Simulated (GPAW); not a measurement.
# Near-edge structure at the Cr K edge of Cr (Chromium, Im-3m)

Aim: the dependence of the Cr K near-edge features of Cr (Chromium, Im-3m) on volume.

Main program and level: GPAW 26.7.0; X-ray absorption from dipole matrix elements to empty bands, plane-wave PAW PBE.

Report form: the programs' logs are mostly left out.

**1. Set-up**

It takes space group Im-3m (No. 229, cubic). The conventional cell has a = 2.884 Å, b = 2.884 Å, c = 2.884 Å, α = 90.00°, β = 90.00°, γ = 90.00°. Nearest to Cr lie 8 Cr at 2.50 Å.

**2. The field without a hole**

The ground state comes first: it tells whether the system has a gap, which decides how the excited electron is treated.

The input, scf.py:

```python
import numpy as np
from ase import Atoms
from ase.parallel import parprint, paropen
from gpaw import GPAW, PW, FermiDirac, Mixer, MixerDif, setup_paths
from gpaw.test import gen
setup_paths.insert(0, '.')
gen('Cr', name='nch1s', xcname='PBE', corehole=(1, 0, 0), write_xml=True)
from gpaw.mpi import world
world.barrier()

atoms = Atoms('Cr',
    cell=[[-1.44195, 1.44195, 1.44195],
     [1.44195, -1.44195, 1.44195],
     [1.44195, 1.44195, -1.44195]],
    scaled_positions=[[0, 0, 0]],
    magmoms=[3.0],
    pbc=True)
atoms.calc = calc = GPAW(legacy_gpaw=True, mode=PW(430, force_complex_dtype=True), xc='PBE', setups={0: 'nch1s'},
    kpts={'size': (12, 12, 12), 'gamma': True}, occupations=FermiDirac(0.05),
    charge=0, mixer=MixerDif(0.05, 8, 50), maxiter=150,
    convergence={'density': 0.0001, 'eigenstates': 1e-6}, txt='scf.txt')
energy = atoms.get_potential_energy() + calc.get_reference_energy()
ef = calc.get_fermi_level()
out = dict(energy=energy, fermi=ef, forces=atoms.get_forces().tolist(), magmoms=atoms.get_magnetic_moments().tolist())
parprint(f'all-electron energy {energy:.4f} eV, Fermi level {ef:.4f} eV')
ev = np.array([[calc.get_eigenvalues(k, s) for k in range(len(calc.get_ibz_k_points()))] for s in range(calc.get_number_of_spins())])
out['homo'], out['lumo'], out['counts'] = ev[ev < ef].max(), ev[ev > ef].min(), sorted(set((ev < ef).sum((0, 2)).tolist()))
out['filled'] = (ev[:, 0] < ef).sum(1).tolist()
import json
with paropen('out.json', 'w') as f:
    json.dump(out, f)
```

Run with:

```bash
$ OMP_NUM_THREADS=1 mpirun -n 4 gpaw python scf.py
```

Elapsed: 4.8 s, on 4 MPI ranks of Intel Xeon 6975P-C (Granite Rapids), shared host; peak memory 0.17 GiB.

The mesh shows no gap, so the system is treated as a metal and the core electron is put at the Fermi level (neutral cell).

**3. Supercell without a hole, the energy reference**

The photon energy needs a difference of total energies, so the cell and mesh of the coming hole run are first run without a hole.

Edit scf.py of step 2 so:

```diff
@@ -10,11 +10,25 @@
 
-atoms = Atoms('Cr',
-    cell=[[-1.44195, 1.44195, 1.44195],
-     [1.44195, -1.44195, 1.44195],
-     [1.44195, 1.44195, -1.44195]],
-    scaled_positions=[[0, 0, 0]],
-    magmoms=[3.0],
+atoms = Atoms('Cr15',
+    cell=[[-4.32585, -4.32585, 1.44195],
+     [-4.32585, 4.32585, -1.44195],
+     [4.32585, -1.44195, -4.32585]],
+    scaled_positions=[[0, 0, 0],
+     [0.06666667, 0.46666667, 0.2],
+     [0.2, 0.4, 0.6],
+     [0.13333333, 0.93333333, 0.4],
+     [0.33333333, 0.33333333, 0],
+     [0.26666667, 0.86666667, 0.8],
+     [0.46666667, 0.26666667, 0.4],
+     [0.4, 0.8, 0.2],
+     [0.6, 0.2, 0.8],
+     [0.53333333, 0.73333333, 0.6],
+     [0.73333333, 0.13333333, 0.2],
+     [0.66666667, 0.66666667, 0],
+     [0.86666667, 0.06666667, 0.6],
+     [0.8, 0.6, 0.4],
+     [0.93333333, 0.53333333, 0.8]],
+    magmoms=[3.0, 3.0, 3.0, 3.0, 3.0, 3.0, 3.0, 3.0, 3.0, 3.0, 3.0, 3.0, 3.0, 3.0, 3.0],
     pbc=True)
 atoms.calc = calc = GPAW(legacy_gpaw=True, mode=PW(430, force_complex_dtype=True), xc='PBE', setups={0: 'nch1s'},
-    kpts={'size': (12, 12, 12), 'gamma': True}, occupations=FermiDirac(0.05),
+    kpts={'size': (5, 5, 5), 'gamma': True}, occupations=FermiDirac(0.1),
     charge=0, mixer=MixerDif(0.05, 8, 50), maxiter=150,
```

The job ended after 1.8 min (4 MPI ranks; peak memory 0.67 GiB; 7.2 min of CPU time).

Reference energy: -428875.987 eV with the cores included.

**4. Spectrum with XCH, Cr atom 1**

The holes are 6.3 Å apart. In GPAW the data set carries the hole's charge, so charge=0 means a charged cell and charge=-1 a neutral one. The excited electron is kept in the cell, where it fills the lowest empty states and screens the hole. After the field has converged, empty bands are computed with the density fixed and the dipole matrix elements are summed.

The absorber has 8 Cr at 2.50 Å and 6 Cr at 2.88 Å (cube and octahedron, as in bcc, site symmetry m-3m).

The input, xas.py:

```python
import numpy as np
from ase import Atoms
from ase.parallel import parprint, paropen
from gpaw import GPAW, PW, FermiDirac, Mixer, MixerDif, setup_paths
from gpaw.test import gen
setup_paths.insert(0, '.')
gen('Cr', name='fch1s', xcname='PBE', corehole=(1, 0, 1), write_xml=True)
from gpaw.mpi import world
world.barrier()

atoms = Atoms('Cr15',
    cell=[[-4.32585, -4.32585, 1.44195],
     [-4.32585, 4.32585, -1.44195],
     [4.32585, -1.44195, -4.32585]],
    scaled_positions=[[0, 0, 0],
     [0.06666667, 0.46666667, 0.2],
     [0.2, 0.4, 0.6],
     [0.13333333, 0.93333333, 0.4],
     [0.33333333, 0.33333333, 0],
     [0.26666667, 0.86666667, 0.8],
     [0.46666667, 0.26666667, 0.4],
     [0.4, 0.8, 0.2],
     [0.6, 0.2, 0.8],
     [0.53333333, 0.73333333, 0.6],
     [0.73333333, 0.13333333, 0.2],
     [0.66666667, 0.66666667, 0],
     [0.86666667, 0.06666667, 0.6],
     [0.8, 0.6, 0.4],
     [0.93333333, 0.53333333, 0.8]],
    magmoms=[3.0, 3.0, 3.0, 3.0, 3.0, 3.0, 3.0, 3.0, 3.0, 3.0, 3.0, 3.0, 3.0, 3.0, 3.0],
    pbc=True)
atoms.calc = calc = GPAW(legacy_gpaw=True, mode=PW(430, force_complex_dtype=True), xc='PBE', setups={0: 'fch1s'},
    kpts={'size': (5, 5, 5), 'gamma': True}, occupations=FermiDirac(0.1),
    charge=-1, mixer=MixerDif(0.05, 8, 50), maxiter=150,
    convergence={'density': 0.0001, 'eigenstates': 1e-6}, txt='scf.txt')
energy = atoms.get_potential_energy() + calc.get_reference_energy()
ef = calc.get_fermi_level()
out = dict(energy=energy, fermi=ef, forces=atoms.get_forces().tolist(), magmoms=atoms.get_magnetic_moments().tolist())
parprint(f'all-electron energy {energy:.4f} eV, Fermi level {ef:.4f} eV')
ev = np.array([[calc.get_eigenvalues(k, s) for k in range(len(calc.get_ibz_k_points()))] for s in range(calc.get_number_of_spins())])
out['homo'], out['lumo'], out['counts'] = ev[ev < ef].max(), ev[ev > ef].min(), sorted(set((ev < ef).sum((0, 2)).tolist()))
out['filled'] = (ev[:, 0] < ef).sum(1).tolist()

from ase.units import Ha
from gpaw.xas import dipole_matrix_elements
nb = int(calc.get_number_of_electrons() / 2) + 185
top, nb = nb, nb + 8 + nb // 12
nscf = calc.fixed_density(kpts={'size': (7, 7, 7), 'gamma': True}, nbands=nb,
    convergence={'bands': top, 'eigenstates': 5e-3}, maxiter=60, txt='nscf.txt')
cell = atoms.cell.array
ops = [cell.T @ U.T @ np.linalg.inv(cell.T) for U in nscf.wfs.kd.symmetry.op_scc]
E = np.arange(-6, 34, 0.1)
fwhm = np.interp(E, [4, 25], [1.08, 3.5])
Y, X, zero, highest = 0, 0, 1e9, 1e9
for spin in range(nscf.get_number_of_spins()):
    wfs = nscf.wfs
    mine = wfs.bd.get_slice()  # this rank's bands
    A = dipole_matrix_elements(wfs.setups[0])
    eps = np.zeros((wfs.kd.nibzkpts, nb))
    d = np.zeros((3, A.shape[1], wfs.kd.nibzkpts, nb), complex)
    for kpt in wfs.kpt_u:
        if kpt.s == spin and 0 in kpt.P_ani:
            eps[kpt.k, mine] = kpt.eps_n * Ha
            d[:, :, kpt.k, mine] = (kpt.weight * wfs.nspins / 2) ** 0.5 * np.inner(A, kpt.P_ani[0])
    world.sum(eps)
    world.sum(d)
    T = np.einsum('amkn,bmkn->abkn', d, d.conj()).real
    T = sum(np.einsum('ai,ijkn,bj->abkn', R, T, R) for R in ops) / len(ops)
    empty = eps > ef
    zero, highest = min(zero, eps[empty].min()), min(highest, eps[:, top - 1].min())
    lines = [(eps, T, empty)] if spin == 0 else lines + [(eps, T, empty)]
for eps, T, empty in lines:
    f = np.einsum('aakn->akn', T).reshape(3, -1)
    x = eps.ravel() - zero
    w = np.interp(x, E, fwhm) / 2.35482
    g = np.exp(-0.5 * ((E[:, None] - x) / w) ** 2) / (w * (2 * np.pi) ** 0.5)
    Y = Y + (f * empty.ravel()) @ g.T
    X = X + (f * ~empty.ravel()) @ g.T
out.update(E=E.round(2).tolist(), xas=Y.tolist(), xes=X.tolist(), zero=zero, valid=highest - zero, nk=len(eps), nb=nb)
for i in range(0, len(E), 10):
    parprint(f'{E[i]:7.2f}', *(f'{v:10.3e}' for v in Y[:, i]))
import json
with paropen('out.json', 'w') as f:
    json.dump(out, f)
```

Run with:

```bash
$ OMP_NUM_THREADS=1 mpirun -n 4 gpaw python xas.py
```

Elapsed: 6 min, on 4 MPI ranks; peak memory 1.3 GiB.

The Cr K spectrum, Cr atom 1, excited-electron core hole (neutral cell) (energy from the lowest empty level; intensity scaled to a mean of 1 over the first 20 eV):

```csv
E (eV),intensity
-2.0,0.00
-1.4,0.00
-0.8,0.02
-0.2,0.14
0.4,0.31
1.0,0.32
1.6,0.36
2.2,0.39
2.8,0.46
3.4,0.59
4.0,0.69
4.6,0.73
5.2,0.74
5.8,0.72
6.4,0.66
7.0,0.56
7.6,0.47
8.2,0.46
8.8,0.63
9.4,0.88
10.0,1.07
10.6,1.21
11.2,1.32
11.8,1.40
12.4,1.44
13.0,1.45
13.6,1.45
14.2,1.44
14.8,1.42
15.4,1.39
16.0,1.37
16.6,1.37
17.2,1.38
17.8,1.43
18.4,1.52
19.0,1.63
19.6,1.72
20.2,1.73
20.8,1.64
21.4,1.48
22.0,1.29
22.6,1.12
23.2,1.00
23.8,0.94
24.4,0.92
25.0,0.93
25.6,0.98
26.2,1.04
26.8,1.12
27.4,1.21
28.0,1.28
28.6,1.33
29.2,1.34
```

Main maxima below 28 eV (height): 5.2 eV (0.74), 13.2 eV (1.46) and 20.0 eV (1.73). A K edge sees empty p states. The weak features of the first eV are p character mixed into the empty d bands; the main 4p edge lies above them.

The total-energy difference is 5984.83 eV. The tabulated edge of the element is 5989 eV. The functional leaves an error of a few eV in such absolute values.

**5. Supercell without a hole, the energy reference**

The cell changes for the next run, so it gets a reference energy of its own.

The cell differs from the one that the last finished run ended in (a 6.285 → 6.157 Å, b 6.285 → 6.157 Å, c 6.285 → 6.157 Å).

Edit scf.py of step 3 so:

```diff
@@ -11,5 +11,5 @@
 atoms = Atoms('Cr15',
-    cell=[[-4.32585, -4.32585, 1.44195],
-     [-4.32585, 4.32585, -1.44195],
-     [4.32585, -1.44195, -4.32585]],
+    cell=[[-4.23754257, -4.23754257, 1.41251419],
+     [-4.23754257, 4.23754257, -1.41251419],
+     [4.23754257, -1.41251419, -4.23754257]],
     scaled_positions=[[0, 0, 0],
```

Run with:

```bash
$ OMP_NUM_THREADS=1 mpirun -n 4 gpaw python scf.py
```

Wall time 1.7 min (4 MPI ranks); peak memory 0.61 GiB.

Reference energy: -428876.145 eV with the cores included.

**6. Spectrum with XCH, Cr atom 1**

Shorter bonds are expected to push antibonding states and scattering resonances up, and longer ones down; the cell is scaled to test that.

Changed against the first core-hole run: volume scale from 1 to 0.94.

Edit xas.py of step 4 so:

```diff
@@ -11,5 +11,5 @@
 atoms = Atoms('Cr15',
-    cell=[[-4.32585, -4.32585, 1.44195],
-     [-4.32585, 4.32585, -1.44195],
-     [4.32585, -1.44195, -4.32585]],
+    cell=[[-4.23754257, -4.23754257, 1.41251419],
+     [-4.23754257, 4.23754257, -1.41251419],
+     [4.23754257, -1.41251419, -4.23754257]],
     scaled_positions=[[0, 0, 0],
@@ -45,3 +45,3 @@
 from gpaw.xas import dipole_matrix_elements
-nb = int(calc.get_number_of_electrons() / 2) + 185
+nb = int(calc.get_number_of_electrons() / 2) + 178
 top, nb = nb, nb + 8 + nb // 12
```

Run with:

```bash
$ OMP_NUM_THREADS=1 mpirun -n 4 gpaw python xas.py
```

Wall time 5.8 min (4 MPI ranks); peak memory 1.2 GiB.

```csv
E (eV),first run,this run
-2.0,0.00,0.00
-1.0,0.01,0.01
0.0,0.21,0.25
1.0,0.32,0.35
2.0,0.38,0.41
3.0,0.50,0.47
4.0,0.69,0.69
5.0,0.74,0.77
6.0,0.71,0.78
7.0,0.56,0.68
8.0,0.45,0.51
9.0,0.71,0.55
10.0,1.07,0.92
11.0,1.28,1.23
12.0,1.42,1.41
13.0,1.45,1.49
14.0,1.45,1.50
15.0,1.41,1.49
16.0,1.37,1.45
17.0,1.37,1.40
18.0,1.46,1.40
19.0,1.63,1.49
20.0,1.73,1.68
21.0,1.59,1.77
22.0,1.29,1.61
23.0,1.04,1.30
24.0,0.93,1.05
25.0,0.93,0.94
26.0,1.02,0.94
27.0,1.15,1.02
28.0,1.28,1.16
```

Against the first run the r.m.s. difference is 10 %. The highest intensity below 24 eV goes from 20.0 eV (1.73) to 20.9 eV (1.77).

The photon energy of the zero moves by -0.04 eV.

**7. Reference energy of the supercell**

The cell differs from the one that the last finished run ended in (a 6.157 → 6.222 Å, b 6.157 → 6.222 Å, c 6.157 → 6.222 Å).

Edit scf.py of step 5 so:

```diff
@@ -11,5 +11,5 @@
 atoms = Atoms('Cr15',
-    cell=[[-4.23754257, -4.23754257, 1.41251419],
-     [-4.23754257, 4.23754257, -1.41251419],
-     [4.23754257, -1.41251419, -4.23754257]],
+    cell=[[-4.28215156, -4.28215156, 1.42738385],
+     [-4.28215156, 4.28215156, -1.42738385],
+     [4.28215156, -1.42738385, -4.28215156]],
     scaled_positions=[[0, 0, 0],
```

Run with:

```bash
$ OMP_NUM_THREADS=1 mpirun -n 4 gpaw python scf.py
```

The job ended after 2 min (4 MPI ranks; peak memory 0.61 GiB).

Reference energy: -428876.194 eV with the cores included.

**8. Spectrum with XCH, Cr atom 1**

Changed against the first core-hole run: volume scale from 1 to 0.97.

Edit xas.py of step 6 so:

```diff
@@ -11,5 +11,5 @@
 atoms = Atoms('Cr15',
-    cell=[[-4.23754257, -4.23754257, 1.41251419],
-     [-4.23754257, 4.23754257, -1.41251419],
-     [4.23754257, -1.41251419, -4.23754257]],
+    cell=[[-4.28215156, -4.28215156, 1.42738385],
+     [-4.28215156, 4.28215156, -1.42738385],
+     [4.28215156, -1.42738385, -4.28215156]],
     scaled_positions=[[0, 0, 0],
@@ -45,3 +45,3 @@
 from gpaw.xas import dipole_matrix_elements
-nb = int(calc.get_number_of_electrons() / 2) + 178
+nb = int(calc.get_number_of_electrons() / 2) + 182
 top, nb = nb, nb + 8 + nb // 12
```

Run with:

```bash
$ OMP_NUM_THREADS=1 mpirun -n 4 gpaw python xas.py
```

It took 6 min on 4 MPI ranks; peak memory 1.2 GiB.

```csv
E (eV),first run,this run
-2.0,0.00,0.00
-1.0,0.01,0.01
0.0,0.21,0.23
1.0,0.32,0.34
2.0,0.38,0.40
3.0,0.50,0.49
4.0,0.69,0.69
5.0,0.74,0.76
6.0,0.71,0.75
7.0,0.56,0.62
8.0,0.45,0.47
9.0,0.71,0.62
10.0,1.07,1.01
11.0,1.28,1.26
12.0,1.42,1.42
13.0,1.45,1.47
14.0,1.45,1.48
15.0,1.41,1.45
16.0,1.37,1.41
17.0,1.37,1.38
18.0,1.46,1.42
19.0,1.63,1.56
20.0,1.73,1.73
21.0,1.59,1.71
22.0,1.29,1.45
23.0,1.04,1.15
24.0,0.93,0.97
25.0,0.93,0.92
26.0,1.02,0.97
27.0,1.15,1.09
28.0,1.28,1.23
```

Against the first run the r.m.s. difference is 5 %. The highest intensity below 24 eV goes from 20.0 eV (1.73) to 20.4 eV (1.75).

The photon energy of the zero moves by -0.02 eV.

**9. Reference energy of the supercell**

The cell differs from the one that the last finished run ended in (a 6.222 → 6.348 Å, b 6.222 → 6.348 Å, c 6.222 → 6.348 Å).

Edit scf.py of step 7 so:

```diff
@@ -11,5 +11,5 @@
 atoms = Atoms('Cr15',
-    cell=[[-4.28215156, -4.28215156, 1.42738385],
-     [-4.28215156, 4.28215156, -1.42738385],
-     [4.28215156, -1.42738385, -4.28215156]],
+    cell=[[-4.36868298, -4.36868298, 1.45622766],
+     [-4.36868298, 4.36868298, -1.45622766],
+     [4.36868298, -1.45622766, -4.36868298]],
     scaled_positions=[[0, 0, 0],
```

Run with:

```bash
$ OMP_NUM_THREADS=1 mpirun -n 4 gpaw python scf.py
```

Elapsed: 2.6 min, on 4 MPI ranks; peak memory 0.66 GiB.

Reference energy: -428875.554 eV with the cores included.

**10. Spectrum with XCH, Cr atom 1**

Changed against the first core-hole run: volume scale from 1 to 1.03.

Edit xas.py of step 8 so:

```diff
@@ -11,5 +11,5 @@
 atoms = Atoms('Cr15',
-    cell=[[-4.28215156, -4.28215156, 1.42738385],
-     [-4.28215156, 4.28215156, -1.42738385],
-     [4.28215156, -1.42738385, -4.28215156]],
+    cell=[[-4.36868298, -4.36868298, 1.45622766],
+     [-4.36868298, 4.36868298, -1.45622766],
+     [4.36868298, -1.45622766, -4.36868298]],
     scaled_positions=[[0, 0, 0],
@@ -45,3 +45,3 @@
 from gpaw.xas import dipole_matrix_elements
-nb = int(calc.get_number_of_electrons() / 2) + 182
+nb = int(calc.get_number_of_electrons() / 2) + 188
 top, nb = nb, nb + 8 + nb // 12
```

Run with:

```bash
$ OMP_NUM_THREADS=1 mpirun -n 4 gpaw python xas.py
```

Elapsed: 6.5 min, on 4 MPI ranks; peak memory 1.3 GiB.

```csv
E (eV),first run,this run
-2.0,0.00,0.00
-1.0,0.01,0.01
0.0,0.21,0.20
1.0,0.32,0.31
2.0,0.38,0.37
3.0,0.50,0.51
4.0,0.69,0.69
5.0,0.74,0.72
6.0,0.71,0.67
7.0,0.56,0.51
8.0,0.45,0.45
9.0,0.71,0.81
10.0,1.07,1.10
11.0,1.28,1.31
12.0,1.42,1.42
13.0,1.45,1.43
14.0,1.45,1.41
15.0,1.41,1.37
16.0,1.37,1.35
17.0,1.37,1.38
18.0,1.46,1.51
19.0,1.63,1.68
20.0,1.73,1.68
21.0,1.59,1.45
22.0,1.29,1.15
23.0,1.04,0.97
24.0,0.93,0.92
25.0,0.93,0.96
26.0,1.02,1.07
27.0,1.15,1.21
28.0,1.28,1.30
29.0,1.34,1.32
```

The scaled spectrum changes by 5 % r.m.s. The highest intensity below 24 eV goes from 20.0 eV (1.73) to 19.5 eV (1.71).

The photon energy of the zero moves by +0.01 eV.

**11. Reference energy of the supercell**

The cell differs from the one that the last finished run ended in (a 6.348 → 6.409 Å, b 6.348 → 6.409 Å, c 6.348 → 6.409 Å).

Edit scf.py of step 9 so:

```diff
@@ -11,5 +11,5 @@
 atoms = Atoms('Cr15',
-    cell=[[-4.36868298, -4.36868298, 1.45622766],
-     [-4.36868298, 4.36868298, -1.45622766],
-     [4.36868298, -1.45622766, -4.36868298]],
+    cell=[[-4.41069213, -4.41069213, 1.47023071],
+     [-4.41069213, 4.41069213, -1.47023071],
+     [4.41069213, -1.47023071, -4.41069213]],
     scaled_positions=[[0, 0, 0],
```

Run with:

```bash
$ OMP_NUM_THREADS=1 mpirun -n 4 gpaw python scf.py
```

The job ended after 93 s (4 MPI ranks; peak memory 0.65 GiB; 6.2 min of CPU time).

Reference energy: -428874.959 eV with the cores included.

[end of part 1 of 2]

[Logs are printed without paths, hosts, clocks, repeated set-up lines and the standing remarks that a program may print on its own settings, such as how far it seeks lower states.]

[Hosts, paths, dates, database ids (printed as entryN), source tags and the programs' standing remarks are cut or masked in the printed files.]

[Lists of maxima count a maximum above −3 eV only where it reaches 4 % of the highest in the window and stands out from its surroundings by 2 % of it (1.5 % where it reaches 55 %); shoulders and weaker maxima are passed over, and of the rest the first, up to two pre-edge ones and the few strongest are named.]
